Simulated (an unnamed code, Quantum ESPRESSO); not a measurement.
# Charging Ti(0001), 4 layers, part 3 of 6

How does the Fermi level of Ti(0001), 4 layers move as charge is added against a counter-electrode?

Quantum ESPRESSO 7.5; plane-wave DFT, PBE, GBRV ultrasoft pseudopotentials; geometry by the unnamed code with PAW datasets.

So far. Step 3 (Ground state: charge -0.0226 e): Gauss's law asks for a slope of 180.95 q/A = -0.543 eV/Å in the gap; the run gives -0.544. Step 4 (Ground state: charge -0.0113 e): The electrode's potential over the Fermi level goes from 1.894 to 3.131 eV, the far face's from 4.448 to 4.448 eV.

### Step 5. Ground state

q2.in

```
&control
  prefix = 'q2'
  outdir = './out'
  pseudo_dir = './pseudo'
  calculation = 'scf'
  tprnfor = .true.
/
&system
  ibrav = 0
  nat = 4
  ntyp = 1
  ecutwfc = 40
  ecutrho = 200
  occupations = 'smearing'
  smearing = 'mv'
  degauss = 0.02
  assume_isolated = 'esm'
  esm_bc = 'bc3'
  tot_charge = 0.0
/
&electrons
  conv_thr = 1e-08
  mixing_beta = 0.4
  electron_maxstep = 120
  mixing_mode = 'local-TF'
  startingpot = 'file'
/
ATOMIC_SPECIES
  Ti  47.8670  ti_pbe_v1.4.uspp.F.UPF
CELL_PARAMETERS angstrom
  2.95000000002073 0.00000000000000 0.00000000000000
  1.47500000001037 2.55477494118205 0.00000000000000
  0.00000000000000 0.00000000000000 22.02690000000000
ATOMIC_POSITIONS crystal
  Ti  0.666666666667 0.666666666667 -0.134194748211
  Ti  0.000000000000 0.000000000000 -0.027856588911
  Ti  0.666666666667 0.666666666667 0.081230747721
  Ti  -0.000000000000 0.000000000000 0.179593783028
K_POINTS automatic
  12 12 1 0 0 0
```

On the command line:

```bash
cp -r out/q1.save out/q2.save
OMP_NUM_THREADS=1 mpirun -n 4 pw.x -nk 4 -in q2.in > q2.out
```

The program printed:

```text
[banner, memory and clock lines left out]
Program PWSCF v.7.5 starts
[...]
Message from routine setup:
[...]
number of electrons       =        48.00
     number of Kohn-Sham states=           29
     kinetic-energy cutoff     =      40.0000  Ry
     charge density cutoff     =     200.0000  Ry
[...]
number of k points=    19  Marzari-Vanderbilt smearing, width (Ry)=  0.0200
[...]
Dense  grid:    53587 G-vectors     FFT dimensions: (  25,  25, 192)
[...]
The initial density is read from file :
[...]
negative rho (up, down):  4.560E-03 0.000E+00
     Starting wfcs are   40 randomized atomic wfcs
[...]
negative rho (up, down):  4.835E-03 0.000E+00
[...]
estimated scf accuracy    <       5.46236040 Ry
[...]
negative rho (up, down):  3.998E-03 0.000E+00
[...]
estimated scf accuracy    <       1.45190410 Ry
[...]
negative rho (up, down):  3.732E-03 0.000E+00
[...]
estimated scf accuracy    <       0.03060056 Ry
[...]
negative rho (up, down):  3.756E-03 0.000E+00
[...]
estimated scf accuracy    <       0.99148006 Ry
[...]
negative rho (up, down):  3.711E-03 0.000E+00
[...]
estimated scf accuracy    <       0.25059532 Ry
[...]
negative rho (up, down):  3.613E-03 0.000E+00
[...]
estimated scf accuracy    <       0.01870909 Ry
[...]
negative rho (up, down):  3.613E-03 0.000E+00
[...]
estimated scf accuracy    <       0.07952680 Ry
[...]
negative rho (up, down):  3.580E-03 0.000E+00
[...]
estimated scf accuracy    <       0.02826202 Ry
[...]
negative rho (up, down):  3.578E-03 0.000E+00
[...]
estimated scf accuracy    <       0.00767503 Ry
[...]
negative rho (up, down):  3.637E-03 0.000E+00
[...]
estimated scf accuracy    <       0.00516869 Ry
[...]
negative rho (up, down):  3.680E-03 0.000E+00
[...]
estimated scf accuracy    <       0.00371978 Ry
[...]
negative rho (up, down):  3.658E-03 0.000E+00
[...]
estimated scf accuracy    <       0.00531988 Ry
[...]
negative rho (up, down):  3.729E-03 0.000E+00
[...]
estimated scf accuracy    <       0.00433822 Ry
[...]
negative rho (up, down):  3.962E-03 0.000E+00
[...]
estimated scf accuracy    <       0.00175080 Ry
[...]
negative rho (up, down):  3.978E-03 0.000E+00
[...]
estimated scf accuracy    <       0.00081843 Ry
[...]
negative rho (up, down):  3.954E-03 0.000E+00
[...]
estimated scf accuracy    <       0.00019411 Ry
[...]
negative rho (up, down):  4.017E-03 0.000E+00
[...]
estimated scf accuracy    <       0.00016027 Ry
[...]
negative rho (up, down):  4.197E-03 0.000E+00
[...]
estimated scf accuracy    <       0.00046936 Ry
[...]
negative rho (up, down):  4.183E-03 0.000E+00
[...]
estimated scf accuracy    <       0.00237973 Ry
[...]
negative rho (up, down):  4.075E-03 0.000E+00
[...]
estimated scf accuracy    <       0.00234812 Ry
[...]
negative rho (up, down):  4.080E-03 0.000E+00
[...]
estimated scf accuracy    <       0.00205318 Ry
[...]
negative rho (up, down):  4.188E-03 0.000E+00
[...]
estimated scf accuracy    <       0.00181405 Ry
[...]
negative rho (up, down):  4.321E-03 0.000E+00
[...]
estimated scf accuracy    <       0.00154473 Ry
[...]
negative rho (up, down):  4.577E-03 0.000E+00
[...]
estimated scf accuracy    <       0.00106057 Ry
[...]
negative rho (up, down):  4.641E-03 0.000E+00
[...]
estimated scf accuracy    <       0.00044631 Ry
[...]
negative rho (up, down):  4.613E-03 0.000E+00
[...]
estimated scf accuracy    <       0.00002230 Ry
[...]
negative rho (up, down):  4.642E-03 0.000E+00
[...]
estimated scf accuracy    <       0.00005871 Ry
[...]
negative rho (up, down):  4.637E-03 0.000E+00
[...]
estimated scf accuracy    <       0.00004629 Ry
[...]
negative rho (up, down):  4.615E-03 0.000E+00
[...]
estimated scf accuracy    <       0.00000462 Ry
[...]
negative rho (up, down):  4.641E-03 0.000E+00
[...]
estimated scf accuracy    <       0.00002748 Ry
[...]
negative rho (up, down):  4.660E-03 0.000E+00
[...]
estimated scf accuracy    <       0.00001158 Ry
[...]
negative rho (up, down):  4.669E-03 0.000E+00
[...]
estimated scf accuracy    <       0.00000074 Ry
[...]
negative rho (up, down):  4.672E-03 0.000E+00
[...]
estimated scf accuracy    <       0.00000086 Ry
[...]
negative rho (up, down):  4.680E-03 0.000E+00
[...]
estimated scf accuracy    <       0.00000051 Ry
[...]
negative rho (up, down):  4.677E-03 0.000E+00
[...]
estimated scf accuracy    <       0.00000042 Ry
[...]
negative rho (up, down):  4.678E-03 0.000E+00
[...]
estimated scf accuracy    <       0.00000104 Ry
[...]
negative rho (up, down):  4.678E-03 0.000E+00
[...]
estimated scf accuracy    <       0.00000049 Ry
[...]
negative rho (up, down):  4.670E-03 0.000E+00
[...]
estimated scf accuracy    <       0.00000046 Ry
[...]
negative rho (up, down):  4.659E-03 0.000E+00
[...]
estimated scf accuracy    <       0.00000026 Ry
[...]
negative rho (up, down):  4.660E-03 0.000E+00
[...]
estimated scf accuracy    <       0.00000001 Ry
[...]
negative rho (up, down):  4.662E-03 0.000E+00
[...]
estimated scf accuracy    <       0.00000010 Ry
[...]
negative rho (up, down):  4.663E-03 0.000E+00
[...]
estimated scf accuracy    <       0.00000002 Ry
[...]
negative rho (up, down):  4.660E-03 0.000E+00
[...]
the Fermi energy is    -4.4063 ev
!    total energy              =    -476.86358250 Ry
     estimated scf accuracy    <          5.6E-09 Ry
     smearing contrib. (-TS)   =      -0.00382752 Ry
     internal energy E=F+TS    =    -476.85975498 Ry
[...]
one-electron contribution =  -36592.34065245 Ry
     hartree contribution      =   18280.65843044 Ry
     xc contribution           =     -71.98103433 Ry
     ewald contribution        =   17906.80350136 Ry
     convergence has been achieved in  43 iterations
     negative rho (up, down):  4.660E-03 0.000E+00
[...]
Total force =     0.036430     Total SCF correction =     0.000420
[...]
```

Hardware: 4 MPI ranks of Arm Neoverse V2, shared host.

Read from the output:

| Property | Result |
| --- | --- |
| Fermi energy | -4.406 eV |
| vacuum line at the lower end of the cell, over the Fermi level | 4.443 eV |
| slope of the potential above | 1.74e-4 eV/Å |
| vacuum line at the upper end of the cell, over the Fermi level | 4.406 eV |

The run needed 43 iterations to bring the estimated error under 1e-08 Ry.

The electrode's potential over the Fermi level goes from 3.131 to 4.406 eV, the far face's from 4.448 to 4.443 eV.

### Step 6. Ground state: charge 0.0113 e

q3.in, as its differences from the input of step 5:

```diff
@@ -1,3 +1,3 @@
 &control
-  prefix = 'q2'
+  prefix = 'q3'
   outdir = './out'
@@ -18,3 +18,3 @@
   esm_bc = 'bc3'
-  tot_charge = 0.0
+  tot_charge = 0.0113
 /
```

On the command line:

```bash
cp -r out/q2.save out/q3.save
OMP_NUM_THREADS=1 mpirun -n 4 pw.x -nk 4 -in q3.in > q3.out
```

The program printed:

```text
[banner, memory and clock lines left out]
Program PWSCF v.7.5 starts
[...]
Message from routine setup:
[...]
number of electrons       =        47.99
     number of Kohn-Sham states=           29
     kinetic-energy cutoff     =      40.0000  Ry
     charge density cutoff     =     200.0000  Ry
[...]
number of k points=    19  Marzari-Vanderbilt smearing, width (Ry)=  0.0200
[...]
Dense  grid:    53587 G-vectors     FFT dimensions: (  25,  25, 192)
[...]
The initial density is read from file :
[...]
negative rho (up, down):  4.659E-03 0.000E+00
     Starting wfcs are   40 randomized atomic wfcs
[...]
negative rho (up, down):  4.889E-03 0.000E+00
[...]
estimated scf accuracy    <       5.44905520 Ry
[...]
negative rho (up, down):  4.013E-03 0.000E+00
[...]
estimated scf accuracy    <       1.52877195 Ry
[...]
negative rho (up, down):  3.755E-03 0.000E+00
[...]
estimated scf accuracy    <       0.02370628 Ry
[...]
negative rho (up, down):  3.808E-03 0.000E+00
[...]
estimated scf accuracy    <       0.70315675 Ry
[...]
negative rho (up, down):  3.824E-03 0.000E+00
[...]
estimated scf accuracy    <       0.22705254 Ry
[...]
negative rho (up, down):  3.704E-03 0.000E+00
[...]
estimated scf accuracy    <       0.00227920 Ry
[...]
negative rho (up, down):  3.724E-03 0.000E+00
[...]
estimated scf accuracy    <       0.11868194 Ry
[...]
negative rho (up, down):  3.645E-03 0.000E+00
[...]
estimated scf accuracy    <       0.05101879 Ry
[...]
negative rho (up, down):  3.613E-03 0.000E+00
[...]
estimated scf accuracy    <       0.00836290 Ry
[...]
negative rho (up, down):  3.780E-03 0.000E+00
[...]
estimated scf accuracy    <       0.00940817 Ry
[...]
negative rho (up, down):  3.793E-03 0.000E+00
[...]
estimated scf accuracy    <       0.00274962 Ry
[...]
negative rho (up, down):  3.856E-03 0.000E+00
[...]
estimated scf accuracy    <       0.00450033 Ry
[...]
negative rho (up, down):  4.017E-03 0.000E+00
[...]
estimated scf accuracy    <       0.00328445 Ry
[...]
negative rho (up, down):  4.267E-03 0.000E+00
[...]
estimated scf accuracy    <       0.00031281 Ry
[...]
negative rho (up, down):  4.268E-03 0.000E+00
[...]
estimated scf accuracy    <       0.00144006 Ry
[...]
negative rho (up, down):  4.250E-03 0.000E+00
[...]
estimated scf accuracy    <       0.00137038 Ry
[...]
negative rho (up, down):  4.286E-03 0.000E+00
[...]
estimated scf accuracy    <       0.00108775 Ry
[...]
negative rho (up, down):  4.309E-03 0.000E+00
[...]
estimated scf accuracy    <       0.00108949 Ry
[...]
negative rho (up, down):  4.364E-03 0.000E+00
[...]
estimated scf accuracy    <       0.00047668 Ry
[...]
negative rho (up, down):  4.646E-03 0.000E+00
[...]
estimated scf accuracy    <       0.00007361 Ry
[...]
negative rho (up, down):  4.647E-03 0.000E+00
[...]
estimated scf accuracy    <       0.00006116 Ry
[...]
negative rho (up, down):  4.611E-03 0.000E+00
[...]
estimated scf accuracy    <       0.00008833 Ry
[...]
negative rho (up, down):  4.625E-03 0.000E+00
[...]
estimated scf accuracy    <       0.00001832 Ry
[...]
negative rho (up, down):  4.617E-03 0.000E+00
[...]
estimated scf accuracy    <       0.00000513 Ry
[...]
negative rho (up, down):  4.643E-03 0.000E+00
[...]
estimated scf accuracy    <       0.00000254 Ry
[...]
negative rho (up, down):  4.662E-03 0.000E+00
[...]
estimated scf accuracy    <       0.00000373 Ry
[...]
negative rho (up, down):  4.717E-03 0.000E+00
[...]
estimated scf accuracy    <       0.00000033 Ry
[...]
negative rho (up, down):  4.710E-03 0.000E+00
[...]
estimated scf accuracy    <       0.00000210 Ry
[...]
negative rho (up, down):  4.706E-03 0.000E+00
[...]
estimated scf accuracy    <       0.00000068 Ry
[...]
negative rho (up, down):  4.710E-03 0.000E+00
[...]
estimated scf accuracy    <       0.00000085 Ry
[...]
negative rho (up, down):  4.728E-03 0.000E+00
[...]
estimated scf accuracy    <       0.00000008 Ry
[...]
negative rho (up, down):  4.734E-03 0.000E+00
[...]
estimated scf accuracy    <       0.00000009 Ry
[...]
negative rho (up, down):  4.737E-03 0.000E+00
[...]
estimated scf accuracy    <       0.00000003 Ry
[...]
negative rho (up, down):  4.736E-03 0.000E+00
[...]
estimated scf accuracy    <       0.00000004 Ry
[...]
negative rho (up, down):  4.741E-03 0.000E+00
[...]
estimated scf accuracy    <       0.00000005 Ry
[...]
negative rho (up, down):  4.744E-03 0.000E+00
[...]
estimated scf accuracy    <       0.00000002 Ry
[...]
negative rho (up, down):  4.743E-03 0.000E+00
[...]
the Fermi energy is    -5.7109 ev
!    total energy              =    -476.85934908 Ry
     estimated scf accuracy    <          4.4E-09 Ry
     smearing contrib. (-TS)   =      -0.00387954 Ry
     internal energy E=F+TS    =    -476.85546954 Ry
[...]
one-electron contribution =  -36587.74729530 Ry
     hartree contribution      =   18276.06670849 Ry
     xc contribution           =     -71.97838409 Ry
     ewald contribution        =   17906.80350136 Ry
     convergence has been achieved in  37 iterations
     negative rho (up, down):  4.743E-03 0.000E+00
[...]
Total force =     0.036439     Total SCF correction =     0.000144
[...]
```

Hardware: 4 MPI ranks.

Numbers from this step:

| Property | Result |
| --- | --- |
| Fermi energy | -5.711 eV |
| vacuum line at the lower end of the cell, over the Fermi level | 4.447 eV |
| slope of the potential above | 0.2726 eV/Å |
| vacuum line at the upper end of the cell, over the Fermi level | 5.712 eV |

The electrode's potential over the Fermi level goes from 4.406 to 5.712 eV, the far face's from 4.443 to 4.447 eV.

### Step 7. Self-consistent run: charge 0.0226 e

q4.in, as its differences from the input of step 6:

```diff
@@ -1,3 +1,3 @@
 &control
-  prefix = 'q3'
+  prefix = 'q4'
   outdir = './out'
@@ -18,3 +18,3 @@
   esm_bc = 'bc3'
-  tot_charge = 0.0113
+  tot_charge = 0.0226
 /
```

On the command line:

```bash
cp -r out/q3.save out/q4.save
OMP_NUM_THREADS=1 mpirun -n 4 pw.x -nk 4 -in q4.in > q4.out
```

The program printed:

```text
[banner, memory and clock lines left out]
Program PWSCF v.7.5 starts
[...]
Message from routine setup:
[...]
number of electrons       =        47.98
     number of Kohn-Sham states=           29
     kinetic-energy cutoff     =      40.0000  Ry
     charge density cutoff     =     200.0000  Ry
[...]
number of k points=    19  Marzari-Vanderbilt smearing, width (Ry)=  0.0200
[...]
Dense  grid:    53587 G-vectors     FFT dimensions: (  25,  25, 192)
[...]
The initial density is read from file :
[...]
negative rho (up, down):  4.742E-03 0.000E+00
     Starting wfcs are   40 randomized atomic wfcs
[...]
negative rho (up, down):  4.944E-03 0.000E+00
[...]
estimated scf accuracy    <       5.37792118 Ry
[...]
negative rho (up, down):  4.083E-03 0.000E+00
[...]
estimated scf accuracy    <       1.52995665 Ry
[...]
negative rho (up, down):  3.836E-03 0.000E+00
[...]
estimated scf accuracy    <       0.02136315 Ry
[...]
negative rho (up, down):  3.856E-03 0.000E+00
[...]
estimated scf accuracy    <       0.68601398 Ry
[...]
negative rho (up, down):  3.805E-03 0.000E+00
[...]
estimated scf accuracy    <       0.26017417 Ry
[...]
negative rho (up, down):  3.680E-03 0.000E+00
[...]
estimated scf accuracy    <       0.00397393 Ry
[...]
negative rho (up, down):  3.736E-03 0.000E+00
[...]
estimated scf accuracy    <       0.09776665 Ry
[...]
negative rho (up, down):  3.683E-03 0.000E+00
[...]
estimated scf accuracy    <       0.05592063 Ry
[...]
negative rho (up, down):  3.641E-03 0.000E+00
[...]
estimated scf accuracy    <       0.00700499 Ry
[...]
negative rho (up, down):  3.774E-03 0.000E+00
[...]
estimated scf accuracy    <       0.01085036 Ry
[...]
negative rho (up, down):  3.866E-03 0.000E+00
[...]
estimated scf accuracy    <       0.00150316 Ry
[...]
negative rho (up, down):  3.870E-03 0.000E+00
[...]
estimated scf accuracy    <       0.00225245 Ry
[...]
negative rho (up, down):  3.864E-03 0.000E+00
[...]
estimated scf accuracy    <       0.00164716 Ry
[...]
negative rho (up, down):  4.198E-03 0.000E+00
[...]
estimated scf accuracy    <       0.00096276 Ry
[...]
negative rho (up, down):  4.235E-03 0.000E+00
[...]
estimated scf accuracy    <       0.00147354 Ry
[...]
negative rho (up, down):  4.471E-03 0.000E+00
[...]
estimated scf accuracy    <       0.00084701 Ry
[...]
negative rho (up, down):  4.416E-03 0.000E+00
[...]
estimated scf accuracy    <       0.00063042 Ry
[...]
negative rho (up, down):  4.494E-03 0.000E+00
[...]
estimated scf accuracy    <       0.00014734 Ry
[...]
negative rho (up, down):  4.458E-03 0.000E+00
[...]
estimated scf accuracy    <       0.00010210 Ry
[...]
negative rho (up, down):  4.460E-03 0.000E+00
[...]
estimated scf accuracy    <       0.00008890 Ry
[...]
negative rho (up, down):  4.473E-03 0.000E+00
[...]
estimated scf accuracy    <       0.00008379 Ry
[...]
negative rho (up, down):  4.533E-03 0.000E+00
[...]
estimated scf accuracy    <       0.00008262 Ry
[...]
negative rho (up, down):  4.525E-03 0.000E+00
[...]
estimated scf accuracy    <       0.00018787 Ry
[...]
negative rho (up, down):  4.663E-03 0.000E+00
[...]
estimated scf accuracy    <       0.00022696 Ry
[...]
negative rho (up, down):  4.751E-03 0.000E+00
[...]
estimated scf accuracy    <       0.00002037 Ry
[...]
negative rho (up, down):  4.782E-03 0.000E+00
[...]
estimated scf accuracy    <       0.00000694 Ry
[...]
negative rho (up, down):  4.793E-03 0.000E+00
[...]
estimated scf accuracy    <       0.00000120 Ry
[...]
negative rho (up, down):  4.793E-03 0.000E+00
[...]
estimated scf accuracy    <       0.00000235 Ry
[...]
negative rho (up, down):  4.786E-03 0.000E+00
[...]
estimated scf accuracy    <       0.00000259 Ry
[...]
negative rho (up, down):  4.787E-03 0.000E+00
[...]
estimated scf accuracy    <       0.00000119 Ry
[...]
negative rho (up, down):  4.804E-03 0.000E+00
[...]
estimated scf accuracy    <       0.00000002 Ry
[...]
negative rho (up, down):  4.807E-03 0.000E+00
[...]
estimated scf accuracy    <       0.00000008 Ry
[...]
negative rho (up, down):  4.812E-03 0.000E+00
[...]
estimated scf accuracy    <       0.00000003 Ry
[...]
negative rho (up, down):  4.814E-03 0.000E+00
[...]
estimated scf accuracy    <       0.00000029 Ry
[...]
negative rho (up, down):  4.813E-03 0.000E+00
[...]
estimated scf accuracy    <       0.00000002 Ry
[...]
negative rho (up, down):  4.811E-03 0.000E+00
[...]
estimated scf accuracy    <       0.00000002 Ry
[...]
negative rho (up, down):  4.811E-03 0.000E+00
[...]
estimated scf accuracy    <       0.00000001 Ry
[...]
negative rho (up, down):  4.814E-03 0.000E+00
[...]
the Fermi energy is    -7.0406 ev
!    total energy              =    -476.85404054 Ry
     estimated scf accuracy    <          3.2E-10 Ry
     smearing contrib. (-TS)   =      -0.00392603 Ry
     internal energy E=F+TS    =    -476.85011451 Ry
[...]
one-electron contribution =  -36583.05547038 Ry
     hartree contribution      =   18271.37740414 Ry
     xc contribution           =     -71.97554963 Ry
     ewald contribution        =   17906.80350136 Ry
     convergence has been achieved in  38 iterations
     negative rho (up, down):  4.814E-03 0.000E+00
[...]
Total force =     0.036484     Total SCF correction =     0.000066
[...]
```

Hardware: 4 MPI ranks.

Read from the output:

- Fermi energy: -7.041 eV
- vacuum line at the lower end of the cell, over the Fermi level: 4.446 eV
- slope of the potential above: 0.5450 eV/Å
- vacuum line at the upper end of the cell, over the Fermi level: 7.042 eV

The electrode's potential over the Fermi level goes from 5.712 to 7.042 eV, the far face's from 4.447 to 4.446 eV.

(Continued in part 4 of 6.)

[Logs are printed without paths, hosts, clocks, repeated set-up lines and the standing remarks that a program may print on its own settings, such as how far it seeks lower states.]

[Hosts, paths, dates, database ids (printed as entryN), source tags and the programs' standing remarks are cut or masked in the printed files.]

[Maps of the electrostatic potential energy from the unnamed code leave out the sawtooth potential of an applied field or a dipole correction, so their vacuum need not be flat; planar profiles and work functions include it.]
